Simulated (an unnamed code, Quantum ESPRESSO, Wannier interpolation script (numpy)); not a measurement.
**free-standing square Rh monolayer, spacing 3.288 A: anisotropy of the anomalous Hall effect**

The moments of free-standing square Rh monolayer, spacing 3.288 A are set along different axes. Does the Hall vector follow them, and does its size change?

Calculated with the unnamed code; PBE, plane waves, spinors with spin–orbit coupling; Wannier interpolation.

## Step 1: Starting point

The cell holds 1 atom: 1 Rh. Its edges and angles: a = 3.288 Å, b = 3.288 Å, c = 14.000 Å, α = 90.0°, β = 90.0°, γ = 90.0°. model lattice. Vacuum lies along c.

As a file:

```cif
data_structure
_symmetry_space_group_name_H-M 'P 1'
_symmetry_Int_Tables_number 1
_cell_length_a 3.2880
_cell_length_b 3.2880
_cell_length_c 14.0000
_cell_angle_alpha 90.000
_cell_angle_beta 90.000
_cell_angle_gamma 90.000
_cell_volume 151.35
loop_
_atom_site_label
_atom_site_type_symbol
_atom_site_fract_x
_atom_site_fract_y
_atom_site_fract_z
_atom_site_occupancy
Rh1 Rh 0.00000 0.00000 0.50000 1
```

 

## Step 2: Self-consistent run, the unnamed code

Without spin–orbit coupling the anomalous Hall conductivity of a collinear magnet vanishes, so the run uses two-component states. It also sets the energy scale for the windows of the Wannier step. With the coupling on, the direction of the moments lowers the symmetry and decides which components may be finite. A path through the zone is solved too, as a test for the model.

Starting order: parallel moments, majority spin along (0.00, 0.00, 1.00).

File input.yaml:

```yaml
crystal:
  lattice:
    - [3.288, 0.0, 0.0]
    - [0.0, 3.288, 0.0]
    - [0.0, 0.0, 14.0]
  atoms:
    - { symbol: Rh, position: [0.0, 0.0, 0.5], spin: 1.0, spin_axis: [0.0, 0.0, 1.0] }
kpoints:
  mp_grid: { grid: [6, 6, 1] }
  band_path:
    path: [[0.0, 0.0, 0.0], [0.0, 0.5, 0.0], [0.5, 0.5, 0.0], [0.0, 0.0, 0.0]]
    npoints: 15
scf:
  occupations: { method: fermi_dirac, width: 0.05 }
  n_extra_bands: 11
  max_iter: 120
hamiltonian:
  xc: pbe
  pseudopotentials: { kind: nc_fr }
magnetization:
  noncollinear: true
  spin_orbit: true
basis:
  ecutwfc: 960.0
output:
  write_bands: true
  eigenvalues: true
checkpoint:
  write: ck
```

On the command line:

```sh
$ dft run input.yaml --threads 2 --pin off --max-ram 6144MiB --backend cpu --events-out ev --progress --plain --runs-dir out
```

Numbers of over 12 decimals in the logs are rounded to 6 here.

The program printed:

```text
Warning: basis.ecutwfc = 960 eV is below the records' recommended 1197.300995 eV, and the density's cutoff is lower with it unless basis.ecutrho_ratio is high enough to keep the records' density cutoff: compare with a run at a higher cutoff
scf.n_extra_bands = 11 over 17 filled bands (N_el = 17.0): the run solves 28 bands
Engine: dft, x86_64-unknown-linux-gnu
Pseudopotentials: kind: nc_fr
[...]
k-point 0: bands = [... 13 lower, -3.1188, -2.8748, -2.8451, -2.3616, -2.1801, -2.0712, -1.6067, -0.0936, ... 7 higher]
  k-point 1: bands = [... 13 lower, -3.2241, -3.0039, -2.9039, -2.5893, -2.2302, -2.0006, -1.7570, 0.4343, ... 7 higher]
  k-point 2: bands = [... 13 lower, -3.0189, -2.8925, -2.3490, -2.2049, -2.1367, -1.9611, -1.7621, 1.7067, ... 7 higher]
  k-point 9: bands = [... 13 lower, -3.0464, -2.9177, -2.3206, -1.6121, -1.2474, 2.6291, 2.8371, 2.8887, ... 7 higher]
[key lines of the parts left out:]
SCF converged after 36 iterations
Magnetization: |M| = 1.6196 μB,  M = (+0.0000, -0.0000, +1.6196) μB
Free energy (F): -3187.497302 eV
Fermi energy:    -2.147640 eV
```

Run time: 59 s. Hardware: 2 threads of Intel Xeon 6975P-C (Granite Rapids), shared host; peak memory 1.1 GiB; 1.9 min of CPU time.

This step gave:

```yaml
fermi_energy: -2.148 eV
magnetization: 1.620 μB
```

The run ends ferromagnetic, in the typed pattern.

The cutoff lies under the one recommended for these potentials, to save time; total energies need not be converged at it.

## Step 3: Wannier functions

The dense sums are done on a tight-binding model made from this coarse mesh. The frozen window covers the Fermi energy, where the model has to be best; the outer window reaches high to give the trial orbitals states to project on.

Trial orbitals: Rh 5s, Rh 5p and Rh 4d (18 spinor functions). The windows are counted from the Fermi energy of the run before: outer to 38.0 eV above it, frozen to 3.0 eV.

input.yaml, the sections that differ from step 2:

```yaml
kpoints:
  mp_grid: { grid: [6, 6, 1] }
checkpoint:
  read: ck
  post_process_only: true
output:
  wannier:
    kmesh: [4, 4, 1]
    projections:
      - { species: Rh, l: s, shell: 5 }
      - { species: Rh, l: p, shell: 5 }
      - { species: Rh, l: d, shell: 4 }
    seedname: w
    disentanglement:
      window: [-5.08, 35.85]
      frozen_window: [-5.08, 0.85]
      conv_tol: 1.0e-07
      mix: 1.0
    minimise: true
    conv_tol: 1.0e-05
    max_iter: 1500
    write_tb: true
    ahc: { kmesh: [16, 16, 1], sigma_tolerance_s_per_cm: 50.0 }
# crystal, scf, hamiltonian, magnetization, basis: as in step 2
```

The program printed:

```text
[...]
Rh: the file doesn't list 5p, so it is added from the neutral free atom
[...]
Crystal: 1 atoms, lattice volume = 151.353 Å³
Basis set: ecut = 960 eV, 10267 PW (Γ)
Bands: 28, of which v1, the nominal top of the filled ones, is band 17 counted from 1 (16 counted from 0)
Symmetry: 8 space group operations + 8 with time reversal
[...]
k-points: 10 of 36 (time reversal used)
[...]
Wannier search: line search 1 of at most 1500: gauge-dependent spread (as the search counts it) 11.4635640 Å², largest recent change 2.3e0 Å² and fall left 3.8e-2 Å² against conv_tol 1.0e-5 Å², 0 stops escaped
WARN: <dir> by an estimate from the overlaps, the levels of the selected subspace lie 0.045 eV from the frozen bands on average, midway between mesh points. Up to 0.02 eV counts as a good interpolation. More projections, another frozen window or a finer output.wannier.kmesh can bring them closer
[key lines of the parts left out:]
Magnetization: |M| = 1.6196 μB,  M = (-0.0000, +0.0000, +1.6196) μB
Free energy (F): -3187.497302 eV
Fermi energy:    -2.147640 eV
```

The job ended after 2.6 min (2 threads; peak memory 2.4 GiB).

Numbers from this step:

- gauge-invariant spread: 17.58 Å²
- total spread: 22.55 Å²
- line searches of the spread: 99
- subspace iterations: 52
- mean miss of frozen states between mesh points: 0.04481 eV

## Step 4: Sums over the zone

The Berry curvature peaks sharply where spin–orbit coupling splits states near the Fermi energy, so the sum is repeated on finer meshes, and a temperature smooths the occupation step.

A script picks the subspace from the projections, lowers the spread by a short descent, and takes spin and orbital operators from the orthonormalised projections. Pairs of states closer than 0.02 eV are damped in the spin and orbital sums (the key broadening serves the optics alone). Meshes are rounded to multiples of the Wannier mesh, and the results are averaged over the point group, which imposes its zeros and equalities. The tops of the windows are set anew from the energies on the Wannier mesh. The cell holds 14.0 Å along the normal, vacuum included. Logs give S/cm of that cell; tables and results give the sheet's conductance, and components with a current or field along the normal have no meaning. The axis is that of the majority spin, which the programs print as a positive magnetization.

File berry.in:

```
seed = w
model = projections
fermi_energy = -2.14764
temperature = 300
threads = 2
electrons = 9
moments = 0.000 -0.000 1.271
meshes = 48 48 1  108 108 1  160 160 1
reduce_mesh = true
outer_window = -5.08 35.62
frozen_window = -5.08 0.85
subspace_iterations = 15
spread_steps = 150
start = atomic
broadening = 0.1
plane = -0.5 -0.5 -0.0  1 0 0  0 1 0
plane_points = 61
node_window = 0.2
node_mesh = 14
tight_binding_limit = true
bands_file = bands.tsv
path = 0 0 0  0 0.5 0  0.5 0.5 0  0 0 0
check_window = 1.5
```

On the command line:

```sh
$ python berry.py berry.in
```

The program printed:

```text
Wannier interpolation of Berry-phase quantities

 bands 185, functions 18, k-points 16 (4 4 1), neighbours 6
 states in the outer window: 138 to 176; frozen: 10 to 14
 subspace: Omega_I = 16.1921 A^2 after 15 iterations; least singular value of the projections 1.44e-01; spread descent 150 steps; share on the trial orbitals 0.9391
 total spread 20.9667 A^2
   n      centre (A)                     spread (A^2)
   1    0.0178    0.0029    7.9020     1.4598
   2   -0.0003    0.0046    6.1042     1.4896
   3   -0.0172   -0.0036    6.0954     1.4623
   4    0.0001   -0.0051    7.8958     1.4898
   5   -0.5120   -0.5118    7.0182     1.2621
   6    0.5358   -0.5357    6.9962     1.2292
[...]
sums are averaged over 16 operations of the point group (8 with time reversal)
 Fermi level of the model for 9 electrons at 300 K: -2.2214 eV (-74 meV from the typed one)

 bands on the path within 1.5 eV of the Fermi level: miss against the run's own, r.m.s. 15.1 meV, largest 137 meV (778 levels)
 model ready after 3 s

 anomalous Hall conductivity at the Fermi level (S/cm)
   mesh            T = 0: yz          zx          xy    |  T: yz          zx          xy       seconds   points summed
   48   48    1          0.0         0.0       357.3  |         0.0         0.0       387.8       0.6      2304
  108  108    1          0.0         0.0       455.5  |         0.0         0.0       379.4       0.4      1680
  160  160    1          0.0         0.0       378.6  |         0.0         0.0       370.5       0.9      3696
 mesh 48 48 1: spin Hall z:xy x:yz y:zx     103.4       1.7      12.5; orbital     234.3    -146.3    -152.5; Nernst   0.000   0.000  -0.483
 mesh 108 108 1: spin Hall z:xy x:yz y:zx     107.6       1.7      12.1; orbital     232.2    -146.3    -152.6; Nernst   0.000   0.000  -0.394
 mesh 160 160 1: spin Hall z:xy x:yz y:zx     110.6       1.7      11.8; orbital     230.5    -146.3    -152.6; Nernst   0.000   0.000  -0.397
 without the off-diagonal position elements, mesh 108 108 1, at T:         0.0         0.0       379.1
 largest part removed by the averaging on the shifted mesh 48 48 1 (noise of model and mesh): ahc 0, shc 30, ohc 10

 at the Fermi level, T = 300 K: states below 9.000, density of states 3.810 /eV a cell
 anomalous Nernst conductivity yz zx xy (A/(m K)):     0.000     0.000    -0.397
 plasma energies xx yy zz (eV):    2.516    2.516    0.000
 spin moment of the model (muB):    0.000    0.000    1.675
 orbital moment about the atoms (muB):   0.0000   0.0000   0.3857
 spin Hall conductivity ((hbar/e) S/cm); rows current, columns field
   x         0.0        0.0        0.0
             0.0        0.0        1.7
             0.0      -11.8        0.0
   y         0.0        0.0       -1.7
             0.0        0.0        0.0
            11.8        0.0        0.0
   z         0.0      110.6        0.0
          -110.6        0.0        0.0
             0.0        0.0        0.0
 orbital (atom-centred) Hall conductivity ((hbar/e) S/cm); rows current, columns field
   x         0.0        0.0        0.0
             0.0        0.0     -146.3
             0.0      152.6        0.0
   y         0.0        0.0      146.3
             0.0        0.0        0.0
          -152.6        0.0        0.0
   z         0.0      230.5        0.0
          -230.5        0.0        0.0
             0.0        0.0        0.0
[...]
curvature map on 61 x 61 points: largest |Omega| x y z (A^2)        0.0        0.0      346.8

 touching points of neighbouring bands within 0.2 eV: 11 found (0 s; the search isn't exhaustive)
    k (fractional)              lower band  E-EF (eV)  Chern number
   0.0235  -0.4992   0.0000        8       0.027 line or unresolved
   0.4979   0.0235   0.0000        8       0.027 line or unresolved
  -0.4981  -0.0235   0.0000        8       0.027 line or unresolved
  -0.0235  -0.4996   0.0000        8       0.027 line or unresolved
   0.0726  -0.3710   0.0000        8      -0.028 line or unresolved
   0.3519  -0.0734   0.0000        8      -0.034 line or unresolved
  -0.0236   0.4968   0.0000        8       0.027 line or unresolved
  -0.3351  -0.0575   0.0000        9      -0.015 line or unresolved
  -0.0427  -0.3287   0.0000        9      -0.003 line or unresolved
   0.3301   0.0471   0.0000        9      -0.006 line or unresolved
   0.0267   0.3252   0.0000        9       0.007 line or unresolved

 done after 6 s
```

Elapsed: 6.2 s, on 2 threads; peak memory 0.29 GiB.

Counting electrons on the dense mesh moves the Fermi energy by -74 meV from the typed one; the mesh and smearing of the self-consistent run and the miss of the model all enter. All sums of the script use the moved value.

The model follows the run's bands within 1.5 eV of the Fermi energy to 15 meV r.m.s. and 137 meV at worst, inside the 50 and 400 meV that were set as limits.

On the meshes from coarse to fine the Hall conductance at 300 K reads 1.401, 1.371 and 1.339 e²/h. The last step changes it by about 2 %, in the same direction as the step before and not much less, so it is still drifting.

On the meshes from coarse to fine the spin Hall component z:xy at 300 K reads 0.374, 0.389 and 0.400 (hbar/e) e²/h. The last step changes it by about 3 %, in the same direction as the step before and not much less, so it is still drifting.

T = 300 K, mesh [160, 160, 1]. The anomalous Hall conductivity, xy by shift of the Fermi energy, zero at the neutral filling:

| shift of the Fermi energy (eV) | anomalous Hall conductivity, xy (e²/h) |
| --- | --- |
| -1.50 | -0.125 |
| -1.40 | 0.172 |
| -1.35 | 0.177 |
| -1.25 | -0.049 |
| -1.20 | -0.216 |
| -1.10 | -0.379 |
| -1.00 | -2.02 |
| -0.95 | -2.86 |
| -0.85 | -2.64 |
| -0.75 | -2.32 |
| -0.70 | -1.57 |
| -0.60 | -1.63 |
| -0.55 | -1.99 |
| -0.45 | -1.55 |
| -0.35 | -0.474 |
| -0.30 | 0.082 |
| -0.20 | 0.753 |
| -0.10 | 1.10 |
| -0.05 | 1.23 |
| 0.00 | 1.34 |
| 0.05 | 1.44 |
| 0.10 | 1.65 |
| 0.20 | 1.66 |
| 0.30 | -0.009 |
| 0.35 | -0.212 |
| 0.45 | -0.073 |
| 0.55 | -0.284 |
| 0.60 | -0.103 |
| 0.70 | 0.114 |
| 0.75 | 0.128 |
| 0.85 | 0.124 |
| 0.95 | 0.113 |
| 1.00 | 0.107 |
| 1.10 | 0.096 |
| 1.20 | 0.086 |
| 1.25 | 0.081 |
| 1.35 | 0.074 |
| 1.40 | 0.07 |
| 1.50 | 0.064 |

T = 300 K, mesh [160, 160, 1]. The spin Hall conductivity, z:xy by shift of the Fermi energy, zero at the neutral filling:

shift of the Fermi energy (eV), spin Hall conductivity, z:xy ((hbar/e) e²/h) and a bar from the least value:
```
    -1.50      0.044 ###############
    -1.40     -0.055 ##############
    -1.35     -0.033 ##############
    -1.25      0.067 ################
    -1.20      0.154 #################
    -1.10      0.184 ##################
    -1.00      0.318 ####################
    -0.95      0.528 ########################
    -0.85      0.430 ######################
    -0.75     -0.215 ###########
    -0.70     -0.499 ######
    -0.60     -0.804 #
    -0.55     -0.861 
    -0.45     -0.621 ####
    -0.35     -0.231 ###########
    -0.30     -0.085 #############
    -0.20      0.239 ###################
    -0.10      0.387 #####################
    -0.05      0.383 #####################
     0.00      0.400 ######################
     0.05      0.580 #########################
     0.10      0.818 #############################
     0.20      0.893 ##############################
     0.30      0.212 ##################
     0.35      0.039 ###############
     0.45      0.018 ###############
     0.55     -0.022 ##############
     0.60      0.030 ###############
     0.70      0.102 ################
     0.75      0.106 #################
     0.85      0.102 ################
     0.95      0.094 ################
     1.00      0.090 ################
     1.10      0.082 ################
     1.20      0.076 ################
     1.25      0.072 ################
     1.35      0.066 ################
     1.40      0.064 ################
     1.50      0.059 ################
```

## Step 5: The state with spin–orbit coupling, the unnamed code

The moments are set along another axis, and the chain is run anew.

Starting order: parallel moments, majority spin along (1.00, 0.00, 0.00).

input.yaml, the sections that differ from step 3:

```yaml
crystal:
  lattice:
    - [3.288, 0.0, 0.0]
    - [0.0, 3.288, 0.0]
    - [0.0, 0.0, 14.0]
  atoms:
    - { symbol: Rh, position: [0.0, 0.0, 0.5], spin: 1.0, spin_axis: [1.0, 0.0, 0.0] }
kpoints:
  mp_grid: { grid: [6, 6, 1] }
  band_path:
    path: [[0.0, 0.0, 0.0], [0.0, 0.5, 0.0], [0.5, 0.5, 0.0], [0.0, 0.0, 0.0]]
    npoints: 15
output:
  write_bands: true
  eigenvalues: true
checkpoint:
  write: ck
# scf, hamiltonian, magnetization, basis: as in step 3
```

On the command line:

```sh
$ dft run input.yaml --threads 2 --pin off --max-ram 6144MiB --backend cpu --events-out ev --progress --plain --runs-dir out
```

The program printed:

```text
[...]
Crystal: 1 atoms, lattice volume = 151.353 Å³
Basis set: ecut = 960 eV, 10267 PW (Γ)
Bands: 28, of which v1, the nominal top of the filled ones, is band 17 counted from 1 (16 counted from 0)
Symmetry: 4 space group operations + 4 with time reversal
[...]
k-points: 16 of 36
Projection manifold: j_resolved (fully-relativistic pseudo-atomic orbitals)
[...]
k-point 0: bands = [... 13 lower, -3.0336, -2.9974, -2.8720, -2.2850, -2.2749, -2.0676, -1.6090, -0.1027, ... 7 higher]
  k-point 1: bands = [... 13 lower, -3.2462, -3.0308, -2.9537, -2.5321, -2.2628, -2.0244, -1.7584, 0.4238, ... 7 higher]
  k-point 2: bands = [... 13 lower, -3.0607, -2.8567, -2.3982, -2.2371, -2.0690, -2.0138, -1.7775, 1.6967, ... 7 higher]
  k-point 15: bands = [... 13 lower, -2.9546, -2.9531, -2.3390, -1.6415, -1.2682, 2.6705, 2.6879, 3.0099, ... 7 higher]
[key lines of the parts left out:]
SCF converged after 24 iterations
Magnetization: |M| = 1.6674 μB,  M = (+1.6674, +0.0000, +0.0000) μB
Free energy (F): -3187.498323 eV
Fermi energy:    -2.151203 eV
```

Run time: 56 s. Hardware: 2 threads; peak memory 1.1 GiB; 1.8 min of CPU time.

Read from the output:

| Property | Result |
| --- | --- |
| Fermi energy | -2.151 eV |
| magnetization | 1.667 μB |

The run ends ferromagnetic, in the typed pattern.

[end of part 1 of 2]

[Logs and program files are shortened in this print: banners, set-up blocks, solver, clock and traceback lines can be left out without a mark of their own.]

[Logs are printed without paths, hosts, clocks, repeated set-up lines and the standing remarks that a program may print on its own settings, such as how far it seeks lower states.]

[Hosts, paths, dates, database ids (printed as entryN), source tags and the programs' standing remarks are cut or masked in the printed files.]

[Where a cell is said to come from a database of computed structures, the database is the Materials Project.]

[Lattice constants of own cells that a recipe calls measured were typed without a cited source.]

[This study's Quantum ESPRESSO runs used version 7.5.]
